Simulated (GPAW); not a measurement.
Computed results, one entry a study. Some values are withheld and marked by numbers in brackets.

```json
{"subject": "Screening of a field by a 7-layer slab of Pt(111)", "lattice_ang": [[2.7719, 0.0, 0.0], [1.3859, 2.4005, 0.0], [0.0, 0.0, 27.5793]], "atoms": [["Pt", 0.0, 0.0, 0.2538], ["Pt", 0.3333, 0.3333, 0.3359], ["Pt", 0.6667, 0.6667, 0.4179], ["Pt", 0.0, 1.0, 0.5021], ["Pt", 0.3333, 0.3333, 0.5864], ["Pt", 0.6667, 0.6667, 0.6705], ["Pt", 0.0, 0.0, 0.7556]], "method": "GPAW, PAW setups; slab in vacuum (and 2 further levels or steps)", "program": "GPAW 26.7.0", "settings_of_one_run": "mode pw, cutoff 400 eV, PBE, k mesh (13, 13), fermi-dirac smearing, smearing width 0.1 eV, nbands 160, dipole on, probe 4.8 Å", "cost": "10 runs, 5.3 h in all on 1 thread of Arm Neoverse V2, shared host (the runs of this entry)", "notes": "The in-plane lattice was kept as typed, which isn’t the functional’s own and leaves some strain; spin-orbit coupling and temperature are left out.", "results": {"work_function_upper_and_lower_face": "5.682 and 5.632 eV", "dipole_along_the_normal": "-0.00173 e Å", "induced_dipole_per_field": "[1]", "out_of_plane_polarisability_per_area_alpha_eps_0_a": "16.9 Å"}}
```

Fill in the bracketed values.

[1] induced dipole per field (Pt(111)): 0.623 e Å per V/Å. The field induces 0.623 e Å per V/Å, a polarisable thickness α/(ε0 A) of 16.9 Å beside 13.8 Å between the outermost nuclei. A perfect conductor would give the distance between its two image planes; a dielectric of thickness t gives t(1 - 1/ε).

[Logs are printed without paths, hosts, clocks, repeated set-up lines and the standing remarks that a program may print on its own settings, such as how far it seeks lower states.]

[Hosts, paths, dates, database ids (printed as entryN), source tags and the programs' standing remarks are cut or masked in the printed files.]
